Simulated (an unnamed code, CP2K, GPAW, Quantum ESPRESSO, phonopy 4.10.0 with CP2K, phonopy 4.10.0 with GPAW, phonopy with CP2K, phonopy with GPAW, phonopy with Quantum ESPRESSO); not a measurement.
# KBeIBr2 (P4/mmm): modes at Γ in several programs, part 2 of 2

Wanted: relaxed cell and Γ modes of KBeIBr2 (P4/mmm), from more than one program.

Quantum ESPRESSO 7.5; DFT LDA, scalar-relativistic, plane waves, JTH PAW pseudopotentials (first level; the others are named where they enter).

So far, highest optical zone-centre mode (no LO-TO term) (cm⁻¹): step 5 (force constants by phonopy, Quantum ESPRESSO LDA (own cell)) 122.

The structure was built from a prototype and need not be the compound's stable phase.

### Step 7. From forces to phonons, GPAW LDA

Level of this step: DFT LDA, scalar-relativistic, plane waves, GPAW PAW setups (phonopy 4.10.0 with GPAW).

The input, phonons.py:

```python
import numpy as np
import phonopy

ph = phonopy.load('phonopy_disp.yaml', produce_fc=False, is_nac=False)
f = np.load('forces.npy')
ph.forces = f - f.mean(axis=1, keepdims=True)
ph.produce_force_constants()
ph.symmetrize_force_constants()
ph.run_qpoints([[0, 0, 0]])
print('THz', np.round(ph.qpoints.frequencies[0], 3))
ph.set_irreps([0, 0, 0], degeneracy_tolerance=0.05)
ph.show_irreps()
```

On the command line:

```
python phonons.py
```

The program printed:

```text
THz [-8.318 -8.268 -8.268 -0.739 -0.     0.     0.     1.221  1.221  1.461
  3.225  3.225  3.231  3.637  3.637]

-------------------------------
  Irreducible representations
-------------------------------
q-point: [0. 0. 0.]
Point group: 4/mmm
Point group at q-point: 4/mmm

Original rotation matrices:

     1         2         3         4         5         6
 --------  --------  --------  --------  --------  --------
  1  0  0  -1  0  0   0 -1  0   0  1  0  -1  0  0   1  0  0
  0  1  0   0 -1  0   1  0  0  -1  0  0   0 -1  0   0  1  0
  0  0  1   0  0 -1   0  0  1   0  0 -1   0  0  1   0  0 -1

     7         8         9        10        11        12
 --------  --------  --------  --------  --------  --------
  0  1  0   0 -1  0   1  0  0  -1  0  0   0 -1  0   0  1  0
 -1  0  0   1  0  0   0 -1  0   0  1  0  -1  0  0   1  0  0
  0  0  1   0  0 -1   0  0 -1   0  0  1   0  0 -1   0  0  1

    13        14        15        16
 --------  --------  --------  --------
 -1  0  0   1  0  0   0  1  0   0 -1  0
  0  1  0   0 -1  0   1  0  0  -1  0  0
  0  0 -1   0  0  1   0  0 -1   0  0  1

Transformation matrix:

 1.000  0.000  0.000
 0.000  1.000  0.000
 0.000  0.000  1.000

Rotation matrices after transformation matrix:

     E         i        C4        S4        C2        sgh
 --------  --------  --------  --------  --------  --------
  1  0  0  -1  0  0   0 -1  0   0  1  0  -1  0  0   1  0  0
  0  1  0   0 -1  0   1  0  0  -1  0  0   0 -1  0   0  1  0
  0  0  1   0  0 -1   0  0  1   0  0 -1   0  0  1   0  0 -1

    C4        S4        C2'       sgv      C2''       sgd
 --------  --------  --------  --------  --------  --------
  0  1  0   0 -1  0   1  0  0  -1  0  0   0 -1  0   0  1  0
 -1  0  0   1  0  0   0 -1  0   0  1  0  -1  0  0   1  0  0
  0  0  1   0  0 -1   0  0 -1   0  0  1   0  0 -1   0  0  1

    C2'       sgv      C2''       sgd
 --------  --------  --------  --------
 -1  0  0   1  0  0   0  1  0   0 -1  0
  0  1  0   0 -1  0   1  0  0  -1  0  0
  0  0 -1   0  0  1   0  0 -1   0  0  1

Character table:

  1 (  -8.318): Not found. Try adjusting tolerance value in IRREPS.
    ( 3,   0.0) ( 3, 180.0) ( 1,   0.0) ( 1, 180.0) ( 1, 180.0) ( 1,   0.0)
    ( 1,   0.0) ( 1, 180.0) ( 1, 180.0) ( 1,   0.0) ( 1, 180.0) ( 1,   0.0)
    ( 1, 180.0) ( 1,   0.0) ( 1, 180.0) ( 1,   0.0)

  4 (  -0.739): A2u
    ( 1,   0.0) ( 1, 180.0) ( 1,   0.0) ( 1, 180.0) ( 1,   0.0) ( 1, 180.0)
    ( 1,   0.0) ( 1, 180.0) ( 1, 180.0) ( 1,   0.0) ( 1, 180.0) ( 1,   0.0)
    ( 1, 180.0) ( 1,   0.0) ( 1, 180.0) ( 1,   0.0)

  5 (  -0.000): Not found. Try adjusting tolerance value in IRREPS.
    ( 3,   0.0) ( 3, 180.0) ( 1,   0.0) ( 1, 180.0) ( 1, 180.0) ( 1,   0.0)
    ( 1,   0.0) ( 1, 180.0) ( 1, 180.0) ( 1,   0.0) ( 1, 180.0) ( 1,   0.0)
    ( 1, 180.0) ( 1,   0.0) ( 1, 180.0) ( 1,   0.0)

  8 (   1.221): Eu
    ( 2,   0.0) ( 2, 180.0) ( 0,   0.0) ( 0,   0.0) ( 2, 180.0) ( 2,   0.0)
    ( 0,   0.0) ( 0,   0.0) ( 0,   0.0) ( 0,   0.0) ( 0,   0.0) ( 0,   0.0)
    ( 0,   0.0) ( 0,   0.0) ( 0,   0.0) ( 0,   0.0)

 10 (   1.461): B2u
    ( 1,   0.0) ( 1, 180.0) ( 1, 180.0) ( 1,   0.0) ( 1,   0.0) ( 1, 180.0)
    ( 1, 180.0) ( 1,   0.0) ( 1, 180.0) ( 1,   0.0) ( 1,   0.0) ( 1, 180.0)
    ( 1, 180.0) ( 1,   0.0) ( 1,   0.0) ( 1, 180.0)

 11 (   3.225): Not found. Try adjusting tolerance value in IRREPS.
    ( 3,   0.0) ( 3, 180.0) ( 1,   0.0) ( 1, 180.0) ( 1, 180.0) ( 1,   0.0)
    ( 1,   0.0) ( 1, 180.0) ( 1, 180.0) ( 1,   0.0) ( 1, 180.0) ( 1,   0.0)
    ( 1, 180.0) ( 1,   0.0) ( 1, 180.0) ( 1,   0.0)

 14 (   3.637): Eu
    ( 2,   0.0) ( 2, 180.0) ( 0,   0.0) ( 0,   0.0) ( 2, 180.0) ( 2,   0.0)
    ( 0,   0.0) ( 0,   0.0) ( 0,   0.0) ( 0,   0.0) ( 0,   0.0) ( 0,   0.0)
    ( 0,   0.0) ( 0,   0.0) ( 0,   0.0) ( 0,   0.0)
```

Worked out from the results:

```yaml
highest_optical_zone_centre_mode_no_lo_to_term: 121.3 cm⁻¹
lowest_optical_zone_centre_mode: -277.5 cm⁻¹
```

No LO-TO term; unit eigenvectors of the mass-weighted matrix. The modes at Γ (shares of kinetic energy by element, %) (negative means imaginary):

```tsv
mode	frequency (cm⁻¹)	K %	Be %	Br %	I %
1	-277.5	0	96	1	3
2	-275.8	0	95	4	0
3	-275.8	0	95	4	0
4	-24.7	88	1	5	6
5	0.0	12	3	48	38
6	0.0	12	3	48	38
7	0.0	12	3	48	38
8	40.7	12	1	54	33
9	40.7	12	1	54	33
10	48.7	0	0	100	0
11	107.6	34	1	63	1
12	107.6	34	1	63	1
13	107.8	0	0	46	54
14	121.3	42	0	30	28
15	121.3	42	0	30	28
```

The highest optical mode goes from 121.5 cm⁻¹ in the first level to 121.3 cm⁻¹ in the same cell.

### Step 8. The two compared: Quantum ESPRESSO LDA JTH PAW 50 (own cell) and GPAW LDA 650

Modes are matched by rank at each shared wavevector, so modes of unlike symmetry can be paired where their order differs.

Numbers from this step:

* root-mean-square difference: 1.57 cm⁻¹
* largest difference: 3.69 cm⁻¹

Mode numbers are those of the first run; the acoustic modes at Γ are left out. Frequencies side by side, by row:

```tsv
q (reciprocal lattice)	mode	Quantum ESPRESSO LDA JTH PAW 50 (own cell) (cm⁻¹)	GPAW LDA 650 (cm⁻¹)
0 0 0	1	-279.5	-277.5
0 0 0	2	-279.5	-275.8
0 0 0	3	-278.2	-275.8
0 0 0	4	-22.48	-24.67
0 0 0	8	40.64	40.74
0 0 0	9	40.64	40.74
0 0 0	10	49.08	48.72
0 0 0	11	107	107.6
0 0 0	12	107	107.6
0 0 0	13	107.2	107.8
0 0 0	14	121.5	121.3
0 0 0	15	121.5	121.3
```

The largest difference on the solved modes is 3.7 cm⁻¹, 1.3 % of the first level's largest frequency in size, between 279i and 276i cm⁻¹ as paired by rank.

### Step 9. Forces on displaced atoms, CP2K GFN1-xTB

Extended tight binding keeps a minimal basis and fitted matrix elements, to save cost against DFT; its parameters were fitted to molecules.

This step: GFN1-xTB tight binding, periodic (CP2K 2026.2).

The input, forces.py:

```python
import os
import numpy as np
from ase.io import read, write
from ase.calculators.cp2k import CP2K
from glob import glob

INP = '''&FORCE_EVAL
 &DFT
  &QS
   METHOD xTB
   EPS_DEFAULT 1E-12
   &XTB
    GFN_TYPE 1
    DO_EWALD T
    CHECK_ATOMIC_CHARGES F
   &END
  &END
  &POISSON
   &EWALD
    EWALD_TYPE SPME
    ALPHA 1.0
    GMAX 75
   &END
  &END
  &KPOINTS
   SCHEME MONKHORST-PACK 6 6 6
   GAMMA_CENTERED T
  &END
  &SCF
   EPS_SCF 1E-6
   SCF_GUESS ATOMIC
   ADDED_MOS 10
   &DIAGONALIZATION
   &END
   &MIXING
    METHOD BROYDEN_MIXING
    ALPHA 0.2
    NBUFFER 10
   &END
   &SMEAR
    METHOD FERMI_DIRAC
    ELECTRONIC_TEMPERATURE 300
   &END
  &END
 &END
&END'''

def calculator(label):
    return CP2K(command='mpirun -n 4 cp2k.psmp -s', label=label, xc=None, basis_set=None, basis_set_file=None, potential_file=None,
                pseudo_potential=None, cutoff=None, max_scf=200, poisson_solver=None, stress_tensor=False, print_level='MEDIUM', inp=INP)

forces = []
for name in sorted(glob('POSCAR-*')):
    atoms = read(name, format='vasp')
    atoms.calc = calculator(name.replace('POSCAR', 'disp'))
    forces.append(atoms.get_forces())
    print(name, 'energy', round(atoms.get_potential_energy(), 6), 'eV  largest force', round(float(abs(forces[-1]).max()), 5), 'eV/A', flush=True)
    atoms.calc.close()
np.save('forces.npy', np.array(forces))
```

The input, POSCAR:

```
K  Be Br I 
 1.0000000000000000
     4.8432122000000009    0.0000000000000000    0.0000000000000000
     0.0000000000000000    4.8432122000000009    0.0000000000000000
     0.0000000000000000    0.0000000000000000    5.4182063999999999
 K   Be  Br  I  
   1   1   2   1
Direct
  0.0000000000000000  0.0000000000000000  0.0000000000000000
  0.5000000000000000  0.5000000000000000  0.5000000000000000
  0.5000000000000000  0.0000000000000000  0.5000000000000000
  0.0000000000000000  0.5000000000000000  0.5000000000000000
  0.5000000000000000  0.5000000000000000  0.0000000000000000
```

The input, displace.py:

```python
import phonopy
from phonopy.interface.calculator import read_crystal_structure, write_supercells_with_displacements

cell, info = read_crystal_structure('POSCAR', interface_mode='vasp')
ph = phonopy.Phonopy(cell, supercell_matrix=[1, 1, 1], primitive_matrix='P')
ph.generate_displacements(distance=0.03)
write_supercells_with_displacements('vasp', ph.supercell, ph.supercells_with_displacements)
ph.save('phonopy_disp.yaml')
print(len(ph.supercells_with_displacements), 'displaced supercells of', len(ph.supercell), 'atoms')
```

On the command line:

```
python displace.py
python forces.py
```

The program printed:

```text
POSCAR-001 energy -355.529898 eV  largest force 0.03909 eV/A
POSCAR-002 energy -355.530331 eV  largest force 0.03995 eV/A
POSCAR-003 energy -355.528983 eV  largest force 0.08156 eV/A
POSCAR-004 energy -355.528263 eV  largest force 0.10381 eV/A
```

The largest force components lie between 0.039 and 0.10 eV/Å.

### Step 10. Force constants by phonopy, CP2K GFN1-xTB

phonons.py is that of step 7.

On the command line:

```
python phonons.py
```

The program printed:

```text
THz [-7.292 -3.03  -3.03  -2.287 -0.    -0.     0.     1.074  1.074  1.388
  3.756  3.756  3.995  5.052  5.052]

-------------------------------
  Irreducible representations
-------------------------------
q-point: [0. 0. 0.]
Point group: 4/mmm
Point group at q-point: 4/mmm

Original rotation matrices:

     1         2         3         4         5         6
 --------  --------  --------  --------  --------  --------
  1  0  0  -1  0  0   0 -1  0   0  1  0  -1  0  0   1  0  0
  0  1  0   0 -1  0   1  0  0  -1  0  0   0 -1  0   0  1  0
  0  0  1   0  0 -1   0  0  1   0  0 -1   0  0  1   0  0 -1

     7         8         9        10        11        12
 --------  --------  --------  --------  --------  --------
[...]
13        14        15        16
 --------  --------  --------  --------
 -1  0  0   1  0  0   0  1  0   0 -1  0
  0  1  0   0 -1  0   1  0  0  -1  0  0
  0  0 -1   0  0  1   0  0 -1   0  0  1

Transformation matrix:

 1.000  0.000  0.000
 0.000  1.000  0.000
 0.000  0.000  1.000

Rotation matrices after transformation matrix:

[...]
0  0  1   0  0 -1   0  0 -1   0  0  1   0  0 -1   0  0  1

    C2'       sgv      C2''       sgd
 --------  --------  --------  --------
 -1  0  0   1  0  0   0  1  0   0 -1  0
  0  1  0   0 -1  0   1  0  0  -1  0  0
  0  0 -1   0  0  1   0  0 -1   0  0  1

Character table:

  1 (  -7.292): A2u
    ( 1,   0.0) ( 1, 180.0) ( 1,   0.0) ( 1, 180.0) ( 1,   0.0) ( 1, 180.0)
    ( 1,   0.0) ( 1, 180.0) ( 1, 180.0) ( 1,   0.0) ( 1, 180.0) ( 1,   0.0)
    ( 1, 180.0) ( 1,   0.0) ( 1, 180.0) ( 1,   0.0)

  2 (  -3.030): Eu
    ( 2,   0.0) ( 2, 180.0) ( 0,   0.0) ( 0,   0.0) ( 2, 180.0) ( 2,   0.0)
[...]
( 0,   0.0) ( 0,   0.0) ( 0,   0.0) ( 0,   0.0)

  4 (  -2.287): A2u
[...]
( 1, 180.0) ( 1,   0.0) ( 1, 180.0) ( 1,   0.0)

  5 (  -0.000): Not found. Try adjusting tolerance value in IRREPS.
[...]
8 (   1.074): Eu
[...]
10 (   1.388): B2u
[...]
11 (   3.756): Eu
[...]
13 (   3.995): A2u
[...]
( 1, 180.0) ( 1,   0.0) ( 1, 180.0) ( 1,   0.0)

 14 (   5.052): Eu
    ( 2,   0.0) ( 2, 180.0) ( 0,   0.0) ( 0,   0.0) ( 2, 180.0) ( 2,   0.0)
    ( 0,   0.0) ( 0,   0.0) ( 0,   0.0) ( 0,   0.0) ( 0,   0.0) ( 0,   0.0)
    ( 0,   0.0) ( 0,   0.0) ( 0,   0.0) ( 0,   0.0)
```

Worked out from the results:

```
highest optical zone-centre mode (no LO-TO term) : 168.5 cm⁻¹
lowest optical zone-centre mode                  : -243.2 cm⁻¹
```

No LO-TO term; unit eigenvectors of the mass-weighted matrix. Modes at Γ, with each element's share of the kinetic energy (negative means imaginary):

```tsv
mode	frequency (cm⁻¹)	K %	Be %	Br %	I %
1	-243.2	3	91	6	0
2	-101.1	2	80	18	1
3	-101.1	2	80	18	1
4	-76.3	86	5	6	3
5	0.0	12	3	48	38
6	0.0	12	3	48	38
7	0.0	12	3	48	38
8	35.8	18	5	46	31
9	35.8	18	5	46	31
10	46.3	0	0	100	0
11	125.3	61	0	19	20
12	125.3	61	0	19	20
13	133.3	0	1	40	59
14	168.5	8	12	70	10
15	168.5	8	12	70	10
```

Displacements in mode 1 (-243.2 cm⁻¹), the largest set to 1:
```
K1   0.00  0.00  0.08
Be2  0.00  0.00  1.00
Br3  0.00  0.00 -0.06
Br4  0.00  0.00 -0.06
I5   0.00  0.00 -0.02
```

Displacements in mode 11 (125.3 cm⁻¹), the largest set to 1:
```
K1  -0.09  1.00  0.00
Be2 -0.01  0.06  0.00
Br3 -0.03 -0.27  0.00
Br4  0.03  0.28  0.00
I5   0.03 -0.32  0.00
```

The highest optical mode goes from 122 cm⁻¹ in the first level to 169 cm⁻¹ in the same cell, which was relaxed with LDA and not with GFN1-xTB.

### Step 11. Side by side: Quantum ESPRESSO LDA JTH PAW 50 (own cell) and CP2K GFN1-xTB

Modes are paired by rank here, not by symmetry.

Worked out from the results:

- root-mean-square difference: 78.12 cm⁻¹
- largest difference: 178.4 cm⁻¹

Mode numbers are those of the first run; the acoustic modes at Γ are left out. Frequencies side by side, by row:

```tsv
q (reciprocal lattice)	mode	Quantum ESPRESSO LDA JTH PAW 50 (own cell) (cm⁻¹)	CP2K GFN1-xTB (cm⁻¹)
0 0 0	1	-279.5	-243.2
0 0 0	2	-279.5	-101.1
0 0 0	3	-278.2	-101.1
0 0 0	4	-22.48	-76.29
0 0 0	8	40.64	35.82
0 0 0	9	40.64	35.82
0 0 0	10	49.08	46.3
0 0 0	11	107	125.3
0 0 0	12	107	125.3
0 0 0	13	107.2	133.3
0 0 0	14	121.5	168.5
0 0 0	15	121.5	168.5
```

The largest difference on the solved modes is 178.4 cm⁻¹, 64 % of the first level's largest frequency in size, between 279i and 101i cm⁻¹ as paired by rank.

### Step 12. The ladder

Results are set side by side.

Optical modes at the zone centre, no LO-TO term. Levels:

```tsv
level	volume (Å³/atom)	highest (cm⁻¹)	median (cm⁻¹)	lowest optical (cm⁻¹)	imaginary modes
Quantum ESPRESSO LDA JTH PAW 50 (own cell)	25.42	121.5	44.9	-279.5	4
GPAW LDA 650	25.42	121.3	44.7	-277.5	4
CP2K GFN1-xTB	25.42	168.5	41.1	-243.2	4
```

The highest mode spans 121.3 to 168.5 cm⁻¹ over the rows.

### Step 13. Results

| Quantity | Value |
| --- | --- |
| space group after relaxation | P4/mmm |
| highest and lowest optical mode, Quantum ESPRESSO LDA JTH PAW 50 (own cell) | 122 and -280 cm⁻¹ |
| highest and lowest optical mode, GPAW LDA 650 | 121 and -278 cm⁻¹ |
| highest and lowest optical mode, CP2K GFN1-xTB | 168 and -243 cm⁻¹ |
| highest optical zone-centre mode (no LO-TO term) (first level) | 121.5 cm⁻¹ |

With Quantum ESPRESSO LDA the optical modes of KBeIBr2 at the zone centre run from 279i to 122 cm⁻¹, so the structure is a saddle point at this level. Without the LO-TO term the highest polar mode is the transverse one. In the first level's cell, GPAW LDA 650 misses Quantum ESPRESSO LDA JTH PAW 50 by 0.56 %, and CP2K GFN1-xTB, the farthest, misses it by 28 % of its largest frequency in size (root mean square). GPAW LDA 650 and CP2K GFN1-xTB stand 27 % apart by the same measure. Imaginary modes count as negative numbers here; near zero a small change of the force constants moves a frequency far, so these shares overstate differences in soft modes and another measure could rank the levels otherwise. Where modes are paired by rank, a crossing of modes can hide larger changes than these shares show. Every level has imaginary modes at the zone centre, so this structure is a saddle point. No LO-TO term was added to the displaced-cell results, so polar modes near Γ lack their splitting. Fitted and semiempirical models are trusted only near the systems that they were fitted to. These are harmonic frequencies at zero temperature: anharmonic shifts and linewidths and thermal expansion are left out. Spin-orbit coupling is left out, which can matter for the heavy elements here. The unnamed code's run uses PAW files made for PBE under another functional. The structure is a hypothetical one, built on a prototype.

[Host names and launcher messages were left out of these logs when they were recorded.]

[Logs are printed without paths, hosts, clocks, repeated set-up lines and the standing remarks that a program may print on its own settings, such as how far it seeks lower states.]

[Hosts, paths, dates, database ids (printed as entryN), source tags and the programs' standing remarks are cut or masked in the printed files.]
